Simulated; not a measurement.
**MoS2/WS2 (heterobilayer): converging the G0W0 gap**

Aim: see how the G0W0 gap of MoS2/WS2 (heterobilayer) on PBEsol moves with empty bands and screening cutoff, and what each rung costs.

Program: an electronic-structure code. Level of theory: G0W0 on PBEsol, plane waves, PAW. Results are calculated unless marked as measured.

**1. Set-up**

The cell holds 6 atoms: 1 Mo, 4 S and 1 W. Its edges and angles: a = 3.119 Å, b = 3.119 Å, c = 41.100 Å, α = 90.0°, β = 90.0°, γ = 120.0°. Regions: layer 1 (MoS2), 3 atoms (1 Mo and 2 S); layer 2 (WS2), 3 atoms (1 W and 2 S). Vacuum lies along c.

The structure was relaxed with PBEsol-D3(BJ). The runs that relaxed it are not among those shown. Spin-orbit coupling is left out unless a step names it. The default PAW set here is soft_1. Its files were made with PBE; for other functionals the partial waves and projectors stay those of PBE. The Coulomb interaction is cut off across the vacuum.

**2. 278 empty bands, screening to 50 eV**

G0W0 replaces the xc potential by the self-energy, built once from these orbitals. Only a window of levels is corrected, while the sums run over the empty bands that the input names.

Contents of input.yaml:

```yaml
crystal:
  lattice:
    - [3.1191152314, 0.0, 0.0]
    - [-1.5595576157, 2.7012330277, 0.0]
    - [0.0, 0.0, 41.1]
  atoms:
    - { symbol: Mo, position: [0.3333333333, 0.6666666667, 0.4289241179] }
    - { symbol: S, position: [0.6666666667, 0.3333333333, 0.4668383711] }
    - { symbol: S, position: [0.6666666667, 0.3333333333, 0.3908891087] }
    - { symbol: W, position: [0.6666666667, 0.3333333333, 0.5708371554] }
    - { symbol: S, position: [0.0, 0.0, 0.6091108913] }
    - { symbol: S, position: [0.0, 0.0, 0.5325929808] }
  periodic: [true, true, false]
kpoints:
  mp_grid: { grid: [9, 9, 1] }
hamiltonian:
  xc: pbesol
  pseudopotentials: { kind: paw, paw: { folder: "./paw" } }
scf:
  occupations: { method: fixed }
gw:
  n_empty_bands: 278
  ecut_chi: 50
  qp_bands: [v2, c2]
  qp_kpoints: band_edges
  screening: { model: contour_deformation }
```

On the command line:

```bash
> dft run input.yaml --threads 3 --pin off --max-ram 92160MiB --backend cuda --events-out ev --progress --plain --runs-dir out --devices 1 --max-vram 13GiB
```

Numbers of over 12 decimals in the logs are rounded to 6 here.

The program printed:

```text
Warning: <dir> the record states the generating functional pbe (its physics header spells it `PBE`), which answers neither for hamiltonian.xc's functional nor for the pbesol family's — results may be inconsistent (PPs are generated against a specific XC)
Warning: <dir> the record states the generating functional pbe (its physics header spells it `PBE`), which answers neither for hamiltonian.xc's functional nor for the pbesol family's — results may be inconsistent (PPs are generated against a specific XC)
Warning: <dir> the record states the generating functional pbe (its physics header spells it `PBE`), which answers neither for hamiltonian.xc's functional nor for the pbesol family's — results may be inconsistent (PPs are generated against a specific XC)
GPUs: using 1 of 1 available (devices: 1).
Engine: dft, x86_64-unknown-linux-gnu
Pseudopotentials: kind: paw
Pseudopotential: Mo, paw, valence charge 14, recommended cutoff 420 eV (normal), <dir>
Pseudopotential: S, paw, valence charge 6, recommended cutoff 420 eV (normal), <dir>
Pseudopotential: W, paw, valence charge 14, recommended cutoff 420 eV (normal), <dir>
Functional definition: PBEsol
  exchange = pbesol_x
  correlation = pbesol_c
device memory: the entry about to start is reckoned to put 2.4 GiB on a device that reports 47.6 GiB free (of which the cap on the GPU budget leaves the run 13.0 GiB)
GPU FFT provider: cuFFT
GPU libraries: cuBLAS 13.8.2, cuFFT 12.4.0, cuSOLVER 12.3.4
Crystal: 6 atoms, lattice volume = 346.286 Å³
Basis set: ecut = 420 eV, 6713 PW (Γ)
Bands: 32, of which v1, the nominal top of the filled ones, is band 26 counted from 1 (25 counted from 0)
Symmetry: 6 space group operations
Space group: P3m1 (ITA 156), of the structure as read, at distance tolerance 7.0e-5 Å
k-points: 12 of 81 (time reversal used)
Non-local potential: Mo, projectors of the file, l = 0: 3, l = 1: 2, l = 2: 2, l = 3: 1
Non-local potential: S, projectors of the file, l = 0: 2, l = 1: 2, l = 2: 1
Non-local potential: W, projectors of the file, l = 0: 3, l = 1: 2, l = 2: 2, l = 3: 1
PAW form: soft (Blöchl's): semilocal exchange-correlation on the pseudo side does not see the compensation charge
PAW frozen core: Mo, regenerated for the run's functional, and the local potential with it (the file was generated under x = pbe(κ = 0.804, μ = 0.219515), c = pbe(β = 0.066725))
PAW frozen core: S, regenerated for the run's functional, and the local potential with it (the file was generated under x = pbe(κ = 0.804, μ = 0.219515), c = pbe(β = 0.066725))
PAW frozen core: W, regenerated for the run's functional, and the local potential with it (the file was generated under x = pbe(κ = 0.804, μ = 0.219515), c = pbe(β = 0.066725))
PAW one-centre angular grid: Mo, 590 points (default); XC on 64 Gauss nodes
PAW one-centre angular grid: S, 110 points (default); XC on 64 Gauss nodes
PAW one-centre angular grid: W, 590 points (default); XC on 64 Gauss nodes
Initial wavefunctions: pseudopotential atomic-orbital guess
GPU buffer pool allocated for 165888 grid points (all kernels)
GPU transforms: local potential and band sums: pruned to the plane-wave sphere, on 24×24×288
Functional: x = pbesol(κ = 0.804, μ = 0.123457), c = pbesol(β = 0.046)
SCF iter   1: F=—  HF=-18702.006096 eV  |F-HF|=—  |Δ(HF+E_count)|=         —  Δρ=3.76e-2  dr2=6.75e0  ethr=3.10e-3  ⟨swp⟩=8.2  Hψ=2504  notcnv=0  defer=40
preconditioner: auto → Resta (q_TF=auto, 1.989 Å⁻¹)  ε∞=2.8  [insulator: Δε(μ)=0.963 eV  Ē_g=8.821 eV  n_scr=26 (ndim 8)  ℏωp=12.0 eV  f_vac=0.689  ε∞_Penn≈2.8  vacuum switching on, ρ_ref=5.6e-3 e/Å³]
SCF iter   2: F=—  HF=-18700.819508 eV  |F-HF|=—  |Δ(HF+E_count)|=    1.19e0  Δρ=2.07e-2  dr2=4.20e0  ethr=3.10e-3  ⟨swp⟩=5.5  Hψ=1134  notcnv=0  defer=47
SCF iter   3: F=—  HF=-18700.293871 eV  |F-HF|=—  |Δ(HF+E_count)|=   5.26e-1  Δρ=1.06e-2  dr2=3.75e-1  ethr=3.10e-3  ⟨swp⟩=4.2  Hψ=983  notcnv=0  defer=29
SCF iter   4: F=—  HF=-18700.220564 eV  |F-HF|=—  |Δ(HF+E_count)|=   7.33e-2  Δρ=3.29e-3  dr2=8.45e-2  ethr=7.22e-4  ⟨swp⟩=3.2  Hψ=857  notcnv=0  defer=48
SCF iter   5: F=—  HF=-18700.217306 eV  |F-HF|=—  |Δ(HF+E_count)|=   3.26e-3  Δρ=1.52e-3  dr2=3.85e-2  ethr=1.62e-4  ⟨swp⟩=4.8  Hψ=855  notcnv=0  defer=48
SCF iter   6: F=—  HF=-18700.215075 eV  |F-HF|=—  |Δ(HF+E_count)|=   2.23e-3  Δρ=8.18e-4  dr2=6.69e-3  ethr=7.40e-5  ⟨swp⟩=2.4  Hψ=600  notcnv=0  defer=48
SCF iter   7: F=—  HF=-18700.214749 eV  |F-HF|=—  |Δ(HF+E_count)|=   3.26e-4  Δρ=2.74e-4  dr2=6.95e-4  ethr=1.29e-5  ⟨swp⟩=3.7  Hψ=777  notcnv=0  defer=48
SCF iter   8: F=—  HF=-18700.214832 eV  |F-HF|=—  |Δ(HF+E_count)|=   8.37e-5  Δρ=1.39e-4  dr2=2.17e-4  ethr=1.34e-6  ⟨swp⟩=2.9  Hψ=743  notcnv=0  defer=48
SCF iter   9: F=—  HF=-18700.214833 eV  |F-HF|=—  |Δ(HF+E_count)|=   8.13e-7  Δρ=7.04e-5  dr2=3.22e-5  ethr=4.17e-7  ⟨swp⟩=3.0  Hψ=680  notcnv=0  defer=48
SCF iter  10: F=—  HF=-18700.214843 eV  |F-HF|=—  |Δ(HF+E_count)|=   1.00e-5  Δρ=2.77e-5  dr2=6.42e-6  ethr=6.20e-8  ⟨swp⟩=3.0  Hψ=744  notcnv=0  defer=47
SCF iter  11: F=—  HF=-18700.214846 eV  |F-HF|=—  |Δ(HF+E_count)|=   2.59e-6  Δρ=1.65e-5  dr2=2.55e-6  ethr=1.24e-8  ⟨swp⟩=3.3  Hψ=756  notcnv=0  defer=47
[...]
device memory: the entry about to start is reckoned to put 5.9 GiB on a device that reports 51.4 GiB free (of which the cap on the GPU budget leaves the run 13.0 GiB)
NSCF: frozen V_eff on 12 k-points
G₀W₀ screening: q 1/12
[... further progress lines ...]
device memory: the entry about to start is reckoned to put 1.2 GiB on a device that reports 42.2 GiB free (of which the cap on the GPU budget leaves the run 13.0 GiB)
NSCF: frozen V_eff on 1 k-points
SCF converged after 13 iterations
Free energy (F): -18700.214846 eV
Harris-Foulkes:  -18700.214846 eV  (|F-HF|=1.03e-8)
Internal energy: -18700.214846 eV  (E = F + TS)
E sigma→0 (E₀):  -18700.214846 eV
Fermi energy:    -5.174678 eV
--- Per-component energies (eV) ---
  E_band       = -1200.922544
  E_kinetic    = 1273.137616
  E_local      = -196194.954610  (includes V_loc(G=0)·N_el)
  E_nonlocal   = 266.209030
  E_hartree    = 97301.543196
  E_xc         = -796.195926
  E_vxc        = -784.693051  (∫ρ·V_xc dr)
  E_paw        = -13974.558501  (= ΣΔE_a)
  E_vpaw       = -363.672936  (= ΣTr[D̂ρ^β])
  E_aug_tail   = 0.000195  (compensation charges beyond the density's cutoff)
  E_ewald      = 93423.925199
  E_core_change = 0.678955  (= ΣΔE_core)
  E_smearing   = -0.000000  (= −TS)
  E_closure    = 0.000000  (closes the sum)
  Σ components = -18700.214846   (vs F -18700.214846, Δ=0.00e0)
--- Band table (eV; the first three rows and the last of 12) ---
  k-point 0: bands = [... 22 lower, -7.3006, -7.2282, -6.2349, -5.1747, -2.9839, -2.9839, -2.7534, -2.7534, ... 2 higher]
  k-point 1: bands = [... 22 lower, -7.2533, -6.7840, -6.2610, -5.5382, -3.1722, -3.1302, -2.9760, -2.9690, ... 2 higher]
  k-point 2: bands = [... 22 lower, -7.5387, -6.9660, -6.6254, -6.4332, -3.7617, -3.3519, -3.3042, -3.0556, ... 2 higher]
  k-point 11: bands = [... 22 lower, -8.3165, -8.0386, -5.8548, -5.8068, -3.9932, -3.7443, -2.9006, -2.6427, ... 2 higher]
--- G₀W₀: contour deformation, 7 samples at zero and on the imaginary axis and 2 off it, 81 q-points, 278 empty bands' worth ---
  eigenvalues of the whole cell's RPA ε∞ on this k-mesh (on a slab, of 1 + 4πα/V) = 1.2455, 5.0575, 5.0575; static W/v taken at q = 0 is 0.372934
  bands read: the sum over 304 bands ends inside a degenerate multiplet in 1 slot, whose members it reads at an even weight; the widest, k=0: bands 304 to 305 (counted from 1) at 1/2 each
  gw.qp_kpoints: band_edges: 10 of 12 stored k-points solved, in 1 pass; an edge of the gap read off the rows below is read off those points alone
    valence top: of the k-points left out ik 8 came nearest to being solved in a further pass, in band 25 (counted from 1, as in the quasiparticle table): it holds the edge there only if its correction is more favourable than any solved in that band by at least 1.094 eV; those differ by 0.284 eV
    conduction bottom: of the k-points left out ik 8 came nearest to being solved in a further pass, in band 27 (counted from 1, as in the quasiparticle table): it holds the edge there only if its correction is more favourable than any solved in that band by at least 0.544 eV; those differ by 0.221 eV
    ik  band        ε_KS         Σx   Σc(E_QP)       V_xc       Z   E_QP_lin       E_QP  E_QP is
     0    25     -6.2349   -18.4512     1.2785   -17.3228  0.7426    -6.0852    -6.0848  root
     0    26     -5.1747   -19.2955     0.9367   -18.6166  0.7525    -4.9177    -4.9169  root
     0    27     -2.9839   -13.7205    -3.7481   -18.3947  0.7436    -2.0359    -2.0578  root
     0    28     -2.9839   -13.7205    -3.7481   -18.3947  0.7436    -2.0359    -2.0578  root
     1    25     -6.2610   -18.7148     1.3226   -17.5557  0.7424    -6.0980    -6.0975  root
     1    26     -5.5382   -19.2802     1.1181   -18.4007  0.7507    -5.3004    -5.2996  root
     1    27     -3.1722   -13.5065    -3.7002   -18.0701  0.7394    -2.2880    -2.3088  root
     1    28     -3.1302   -13.7731    -3.8116   -18.5039  0.7458    -2.1893    -2.2110  root
     2    25     -6.6254   -19.0632     1.4964   -17.7248  0.7419    -6.4680    -6.4674  root
     2    26     -6.4332   -19.2505     1.4561   -18.0220  0.7401    -6.2066    -6.2057  root
     2    27     -3.7617   -13.3705    -3.5444   -17.7294  0.7503    -2.9323    -2.9472  root
     2    28     -3.3519   -14.3743    -3.6257   -18.9025  0.7377    -2.4278    -2.4494  root
     3    25     -7.1127   -19.6258     2.2279   -17.5159  0.7372    -6.9950    -6.9947  root
     3    26     -6.8847   -18.9555     1.6345   -17.5259  0.7340    -6.6807    -6.6798  root
     3    27     -3.5481   -14.0992    -3.8512   -18.8440  0.7423    -2.6340    -2.6545  root
     3    28     -3.5163   -15.3943    -3.8604   -20.2613  0.7336    -2.4822    -2.5097  root
     5    25     -6.4397   -19.1429     1.4518   -17.8711  0.7407    -6.2602    -6.2598  root
     5    26     -6.1647   -19.3099     1.4014   -18.1237  0.7453    -5.9503    -5.9496  root
     5    27     -3.7198   -13.3253    -3.4598   -17.5848  0.7511    -2.9063    -2.9201  root
     5    28     -3.4432   -13.6993    -3.6227   -18.1975  0.7448    -2.5488    -2.5677  root
     6    25     -6.7674   -19.4831     1.6459   -17.9904  0.7427    -6.6147    -6.6142  root
     6    26     -6.7189   -19.7241     1.5946   -18.3969  0.7326    -6.4532    -6.4515  root
     6    27     -3.9885   -13.5509    -3.4388   -17.8059  0.7531    -3.1586    -3.1723  root
     6    28     -3.6091   -14.0612    -3.6650   -18.6175  0.7470    -2.6992    -2.7178  root
[...]
10    25     -6.2055   -18.8310     1.0900   -17.9256  0.7524    -6.0213    -6.0208  root
    10    26     -6.1479   -19.2183     1.0425   -18.4909  0.7416    -5.8342    -5.8327  root
    10    27     -3.6686   -15.8378    -3.6803   -20.5130  0.7355    -2.6480    -2.6736  root
    10    28     -3.2802   -15.5194    -3.6442   -20.0544  0.7502    -2.3704    -2.3894  root
    11    25     -5.8548   -19.2862     0.7223   -18.9477  0.7415    -5.4730    -5.4710  root
    11    26     -5.8068   -18.8160     0.7767   -18.2411  0.7570    -5.6054    -5.6049  root
    11    27     -3.9932   -16.1803    -3.4690   -20.6700  0.7391    -2.9483    -2.9724  root
    11    28     -3.7443   -15.8435    -3.3762   -20.1229  0.7584    -2.8250    -2.8410  root
```

Elapsed: 62 s, on 1 × NVIDIA H100 80GB HBM3 (shared by 6 runs) with 3 threads of AMD EPYC 7R13 (Zen 3), shared host; peak memory 1.8 GiB.

Numbers from this step:

```
bands summed                                 : 304
plane waves in the screening matrix          : 269
q-points in the mesh                         : 81
G0W0 gap on the mesh                         : 1.745 eV
k of the valence top                         : 0, 0, 0
k of the conduction bottom                   : 0.1111, 0.2222, 0
starting gap on the mesh                     : 1.181 eV
Z at the valence top                         : 0.7525
Z at the conduction bottom                   : 0.7531
least direct G0W0 gap on the computed points : 2.499 eV
```

The gap on the mesh goes from 1.18 eV to 1.74 eV, a correction of +0.56 eV. Between the two edge states, bare exchange in place of the xc potential would open the gap by 4.93 eV, and correlation takes back 4.38 eV.

**3. 671 empty bands, screening to 90 eV**

Another rung: the empty bands reach about as high as the screening cutoff, so the two stay in balance.

input.yaml, as its differences from that of step 2:

```diff
@@ -20,5 +20,6 @@
   occupations: { method: fixed }
+  convergence: { dr2_threshold: 1.0e-10 }
 gw:
-  n_empty_bands: 278
-  ecut_chi: 50
+  n_empty_bands: 671
+  ecut_chi: 90.0
   qp_bands: [v2, c2]
```

The program printed:

```text
[...]
GPUs: using 1 of 1 available (devices: 1).
[...]
GPU FFT provider: cuFFT
GPU libraries: cuBLAS 13.8.2, cuFFT 12.4.0, cuSOLVER 12.3.4
Crystal: 6 atoms, lattice volume = 346.286 Å³
Basis set: ecut = 420 eV, 6713 PW (Γ)
Bands: 32, of which v1, the nominal top of the filled ones, is band 26 counted from 1 (25 counted from 0)
[... 1 set-up line as in the run before ...]
[...]
k-points: 12 of 81 (time reversal used)
[...]
GPU buffer pool allocated for 165888 grid points (all kernels)
[...]
SCF iter   1: F=—  HF=-18702.006096 eV  |F-HF|=—  |Δ(HF+E_count)|=         —  Δρ=3.76e-2  dr2=6.75e0  ethr=3.10e-3  ⟨swp⟩=8.2  Hψ=2504  notcnv=0  defer=40
[...]
SCF iter  17: F=-18700.214846 eV  HF=-18700.214846 eV  |F-HF|=2.87e-10  |Δ(HF+E_count)|=  1.35e-10  Δρ=3.65e-8  dr2=2.78e-11  ethr=1.00e-12  ⟨swp⟩=2.4  Hψ=949  notcnv=0
SCF 1 converged in 17 iterations: F = -18700.214846 eV  dr2 = 2.78e-11
[...]
NSCF: frozen V_eff on 12 k-points, pencils in batches of 32, up to order 128
[...]
NSCF: frozen V_eff on 12 k-points
G₀W₀ screening: q 1/12
[... further progress lines ...]
[...]
SCF converged after 17 iterations
Free energy (F): -18700.214846 eV
[...]
Internal energy: -18700.214846 eV  (E = F + TS)
E sigma→0 (E₀):  -18700.214846 eV
Fermi energy:    -5.174343 eV
[...]
--- Band table (eV; the first three rows and the last of 12) ---
  k-point 0: bands = [... 22 lower, -7.3003, -7.2278, -6.2346, -5.1743, -2.9836, -2.9836, -2.7531, -2.7531, ... 2 higher]
  k-point 1: bands = [... 22 lower, -7.2529, -6.7837, -6.2607, -5.5379, -3.1719, -3.1299, -2.9757, -2.9687, ... 2 higher]
  k-point 2: bands = [... 22 lower, -7.5384, -6.9657, -6.6251, -6.4329, -3.7614, -3.3516, -3.3039, -3.0553, ... 2 higher]
  k-point 11: bands = [... 22 lower, -8.3162, -8.0383, -5.8545, -5.8064, -3.9930, -3.7439, -2.9003, -2.6424, ... 2 higher]
[...]
0    25     -6.2346   -18.4512     1.0125   -17.3228  0.7368    -6.3507    -6.3505  root
     0    26     -5.1743   -19.2955     0.6061   -18.6166  0.7454    -5.2472    -5.2471  root
     0    27     -2.9836   -13.7205    -4.0599   -18.3947  0.7370    -2.3606    -2.3694  root
     0    28     -2.9836   -13.7205    -4.0599   -18.3947  0.7370    -2.3606    -2.3694  root
     1    25     -6.2607   -18.7148     1.0490   -17.5557  0.7365    -6.3710    -6.3707  root
     1    26     -5.5379   -19.2802     0.7960   -18.4007  0.7438    -5.6215    -5.6214  root
     1    27     -3.1719   -13.5065    -3.9977   -18.0703  0.7327    -2.5979    -2.6059  root
     1    28     -3.1299   -13.7732    -4.1123   -18.5038  0.7394    -2.5026    -2.5116  root
[...]
11    25     -5.8545   -19.2863     0.4279   -18.9477  0.7356    -5.7653    -5.7651  root
    11    26     -5.8064   -18.8159     0.4875   -18.2411  0.7515    -5.8938    -5.8937  root
    11    27     -3.9930   -16.1803    -3.7769   -20.6701  0.7320    -3.2698    -3.2802  root
    11    28     -3.7439   -15.8434    -3.6895   -20.1229  0.7518    -3.1477    -3.1540  root
```

The job ended after 2.4 min (1 × NVIDIA H100 80GB HBM3 (shared by 6 runs) with 3 threads; peak memory 3.2 GiB; 2.5 min of CPU time).

Numbers from this step:

```yaml
bands_summed: 697
plane_waves_in_the_screening_matrix: 717
q_points_in_the_mesh: 81
g0w0_gap_on_the_mesh: 1.806 eV
k_of_the_valence_top: 0, 0, 0
k_of_the_conduction_bottom: 0.1111, 0.2222, 0
starting_gap_on_the_mesh: 1.181 eV
z_at_the_valence_top: 0.7454
z_at_the_conduction_bottom: 0.7471
least_direct_g0w0_gap_on_the_computed_points: 2.485 eV
```

Against the run with 9×9×1 mesh, 278 empty bands, screening to 50 eV, the gap moves by +0.06 eV.

**4. Side by side**

Times are wall times on 1 × NVIDIA H100 80GB HBM3 (shared by 6 runs) with 3 threads of AMD EPYC 7R13 (Zen 3), shared host. The host was busy with other work, so they are no guide to cost.

```
 mesh        files            frequency  bands summed  cutoff (eV)  start (eV)  G0W0 (eV)     time  host memory (GiB)
9×9×1  default PAW  contour deformation           304           50       1.181      1.745     62 s                1.8
9×9×1  default PAW  contour deformation           697           90       1.181      1.806  2.4 min                3.2
```

The parts of the quasiparticle energy at the two band edges (eV; QP = start + Σx + Σc − Vxc):

```
      run               edge  start      Σx     Σc     Vxc     Z     QP
304 bands        valence top  -5.17  -19.30   0.94  -18.62  0.75  -4.92
304 bands  conduction bottom  -3.99  -13.55  -3.44  -17.81  0.75  -3.17
697 bands        valence top  -5.17  -19.30   0.61  -18.62  0.75  -5.25
697 bands  conduction bottom  -3.99  -13.55  -3.71  -17.81  0.75  -3.44
```

**5. Summary of results**

| Quantity | Value |
| --- | --- |
| 304 bands, 50 eV | 1.745 eV |
| 697 bands, 90 eV | 1.806 eV |
| estimated limit in bands and cutoff | 1.85 eV |
| mesh and start | 9×9×1, PBEsol |

In words: A line in one over the bands through the two rungs gives 1.85 eV, +0.05 eV from the top rung; with two points alone it is an unchecked estimate. The rungs stand 0.11 eV (304 bands) and 0.05 eV (697 bands) from it. From 304 to 697 bands the gap moves by +0.06 eV while the time grows 2.4-fold. Σc changes by −0.33 eV at the valence top and −0.27 eV at the conduction bottom, so the levels themselves move more than the gap between them. The 9×9×1 mesh misses a band edge: over a band path and its finer mesh (run apart) the PBEsol gap is 1.11 eV, so the G0W0 gap over the zone may lie about 0.07 eV below its value on the mesh. The mesh in the plane is coarse for a sheet; gap and any exciton binding can still move on denser ones. The many-body steps are scalar-relativistic: spin-orbit coupling is not in them.

[Paths, hosts, dates, memory and timing lines, banners, echoed tables and standing remarks are left out of the program output.]

[Logs are printed without paths, hosts, clocks, repeated set-up lines and the standing remarks that a program may print on its own settings, such as how far it seeks lower states.]

[Runs of the session that timed out or met a known fault of the program may be left out.]

[Cells called generated may have been cut or substituted from an entry of the Crystallography Open Database or the Materials Project.]

[Hosts, paths, dates, database ids (printed as entryN), source tags and the programs' standing remarks are cut or masked in the printed files.]
